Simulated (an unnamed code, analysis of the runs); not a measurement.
# Scatterers in a linear Ti chain, part 3 of 3

Aim: how strongly do single defects scatter electrons in this chain?

unnamed code; DFT RPBE, plane waves, PAW; relaxation of a chain's period (the session's first sound run).

So far, conductance of the junction (G₀): step 4 (transmission, defect abrupt collinear domain wall) 0.989; step 6 (transmission, defect one atom moved sideways, not relaxed) 1.61; step 9 (transmission between the leads, defect one Ti replaced by Fe) 0.682.

In doubt: warnings of the run leave room for a lower electronic state (steps 4, 9, 11), so energies may not be the lowest and differences between runs may mislead.

**11. The same system on other settings: basis.xc_grid = 2**

This step: DFT RPBE, plane waves, PAW; transmission of a junction in a chain; changed: basis.xc_grid = 2 (unnamed code).

System of this step: linear Ti chain, abrupt collinear domain wall. The cell holds 12 atoms: 12 Ti. Cell: a = 7.500 Å, b = 7.500 Å, c = 33.510 Å, α = 90.0°, β = 90.0°, γ = 90.0°. Vacuum lies along a and b. The structure's axis is c.

The atoms of the transmission run (abrupt collinear domain wall) are kept and the input is varied, to see whether the result depends on it.

The input, input.yaml:

```yaml
crystal:
  lattice:
    - [7.5, 0.0, 0.0]
    - [0.0, 7.5, 0.0]
    - [0.0, 0.0, 33.5102329896]
  atoms:
    - { symbol: Ti, position: [0.5, 0.5, 0.0], spin: 2.01 }
    - { symbol: Ti, position: [0.5, 0.5, 0.083333333], spin: 2.01 }
    - { symbol: Ti, position: [0.5, 0.5, 0.166666667], spin: 2.01 }
    - { symbol: Ti, position: [0.5, 0.5, 0.25], spin: 2.01 }
    - { symbol: Ti, position: [0.5, 0.5, 0.333333333], spin: 2.01 }
    - { symbol: Ti, position: [0.5, 0.5, 0.416666667], spin: 2.01 }
    - { symbol: Ti, position: [0.5, 0.5, 0.5], spin: -2.01 }
    - { symbol: Ti, position: [0.5, 0.5, 0.583333333], spin: -2.01 }
    - { symbol: Ti, position: [0.5, 0.5, 0.666666667], spin: -2.01 }
    - { symbol: Ti, position: [0.5, 0.5, 0.75], spin: -2.01 }
    - { symbol: Ti, position: [0.5, 0.5, 0.833333333], spin: -2.01 }
    - { symbol: Ti, position: [0.5, 0.5, 0.916666667], spin: -2.01 }
magnetization:
  spin_polarized: true
kpoints:
  mp_grid: { grid: [1, 1, 4] }
scf:
  occupations: { method: fermi_dirac, width: 0.05 }
hamiltonian:
  xc: rpbe
output:
  transmission:
    e_range: [-2, 2]
    de: 0.035
    kmesh: [1, 1]
    reduced_basis: true
    leads: [[2, 3], [8, 9]]
  write_potential: true
  write_density: true
  volumetric_format: npy
basis:
  xc_grid: 2
```

Run with:

```
dft run input.yaml --threads 4 --pin off --max-ram 8192MiB --backend cpu --events-out ev --progress --plain --runs-dir out
```

It took 16 min on 4 threads of Arm Neoverse V1, shared host; peak memory 5.1 GiB; 60 min of CPU time.

This step gave:

* energy at zero smearing: -30007.9211 eV
* absolute moment: 34.13 μB
* transmission at the energy nearest the Fermi level, spin up: 0.9884
* transmission at the energy nearest the Fermi level, spin down: 0.9884
* channels at the energy nearest the Fermi level, spin up: 5
* channels at the energy nearest the Fermi level, spin down: 1
* step of the lead's Hamiltonian: 44.4 meV
* conductance of the junction: 0.9886 G₀

Transmission against energy, zero at the Fermi level:

```csv
energy (eV),spin up,spin down
-2.00,0,0
-1.90,0,0
-1.79,0,0
-1.69,0,0
-1.58,0.508,0.512
-1.48,0.703,0.704
-1.37,0.794,0.794
-1.23,0.864,0.863
-1.12,0.898,0.897
-1.02,0.921,0.921
-0.92,0.939,0.938
-0.81,0.952,0.952
-0.70,0.960,0.961
-0.60,0.967,0.968
-0.49,0.973,0.974
-0.39,0.978,0.978
-0.28,0.981,0.981
-0.18,0.984,0.984
-0.07,0.987,0.987
-0.01,0.988,0.988
0.07,0.990,0.990
0.17,0.993,0.993
0.28,0.995,0.995
0.38,0.996,0.997
0.48,0.997,0.997
0.59,0.996,0.996
0.69,1.25,1.25
0.80,2.08,2.14
0.91,2.61,2.61
1.01,2.75,2.79
1.11,0.983,0.985
1.22,0.954,0.956
1.36,0.891,0.893
1.47,0.806,0.808
1.57,1.00,1.01
1.68,0.544,0.541
1.78,0.631,0.626
1.89,0.694,0.702
1.99,0.724,0.753
```

The open channels of the lead by energy, zero at the Fermi level:

```csv
energy (eV),spin up,spin down
-2.00,1,0
-1.90,1,0
-1.79,1,0
-1.69,1,0
-1.58,1,1
-1.48,1,1
-1.37,1,1
-1.23,1,1
-1.12,3,1
-1.02,3,1
-0.92,3,1
-0.81,3,1
-0.70,4,1
-0.60,4,1
-0.49,5,1
-0.39,5,1
-0.28,5,1
-0.18,5,1
-0.07,5,1
-0.01,5,1
0.07,5,1
0.17,5,1
0.28,4,1
0.38,5,1
0.48,5,1
0.59,5,1
0.69,5,2
0.80,5,4
0.91,5,4
1.01,4,4
1.11,1,4
1.22,1,4
1.36,1,5
1.47,1,5
1.57,3,5
1.68,2,5
1.78,2,5
1.89,2,6
1.99,2,6
```

It took 16 min against 15 min for the run it varies, and the conductance is 0.989 G₀ against 0.989 G₀.

The two runs compared:

| quantity | this run | the run it varies | difference |
| --- | --- | --- | --- |
| absolute moment (μB) | 34.131 | 34.132 | -1.5e-4 |
| transmission at the energy nearest the Fermi level, spin up | 0.98842 | 0.98844 | -2.3e-5 |
| transmission at the energy nearest the Fermi level, spin down | 0.98843 | 0.98845 | -1.7e-5 |

**12. Results**

```json
{
  "conductance of the perfect wire": "2.74 G₀",
  "conductance, abrupt collinear domain wall": "0.989 G₀",
  "thermopower, abrupt collinear domain wall": "-0.175 μV/K",
  "conductance, one atom moved sideways, not relaxed": "1.61 G₀",
  "thermopower, one atom moved sideways, not relaxed": "-0.0438 μV/K",
  "spin polarisation of T at the Fermi level, one atom moved sideways, not relaxed": "37.8 %",
  "conductance, one Ti replaced by Fe": "0.682 G₀ (one error term of 142 %, so a rough value at best)",
  "thermopower, one Ti replaced by Fe": "-0.752 μV/K (rough, as the conductance is)",
  "spin polarisation of T at the Fermi level, one Ti replaced by Fe": "-30.5 %"
}
```

In words: Summed over the computed window, 36 % of the lead's open channels pass the defect; the conductance at 300 K is 0.989 G₀. With abrupt collinear domain wall, 33 % of the conductance of that run's own lead (3.00 G₀) is left, but 36 % of the perfect wire's own run (2.74 G₀): the two leads differ, so the share is not well defined. With one atom moved sideways, not relaxed, 54 % of the conductance of that run's own lead (3.00 G₀) is left, but 59 % of the perfect wire's own run (2.74 G₀): the two leads differ, so the share is not well defined. With one Ti replaced by Fe, 30 % of the conductance of that run's own lead (2.30 G₀) is left, but 25 % of the perfect wire's own run (2.74 G₀): the two leads differ, so the share is not well defined. Transport is coherent and elastic here: the atoms are frozen, so scattering by vibrations plays no part. In 1 junction run the lead taken from the cell conducts 2.30 G₀ against 2.74 G₀ for the perfect chain's own run, a sign of another magnetic state or a shifted level there. The free region is short: held atoms still bear up to 0.4 eV/Å after a relaxation. No search over magnetic orders was made; another may lie lower. In 3 runs the program finds the step of the lead's Hamiltonian too large, so longer leads may change the transmission. One term of the program's error estimate for a conductance, of a junction or of the perfect wire, reaches 142 % in this session. The program warns that another magnetic order came up in at least one run, so relaxation and transmission may not share one magnetic state, and it may not be the lowest. For the perfect chain only parallel moments were started; its antiparallel and spiral orders were not tested. Conductances of a perfect chain off the multiples of half a G0 come from band edges within the thermal window; the square box also splits pairs of bands that an isolated chain keeps degenerate, which moves such edges. The lead's cell of one atom keeps the chain straight and evenly spaced; a zigzag or dimerised form may lie lower.

[Logs are printed without paths, hosts, clocks, repeated set-up lines and the standing remarks that a program may print on its own settings, such as how far it seeks lower states.]

[Hosts, paths, dates, database ids (printed as entryN), source tags and the programs' standing remarks are cut or masked in the printed files.]
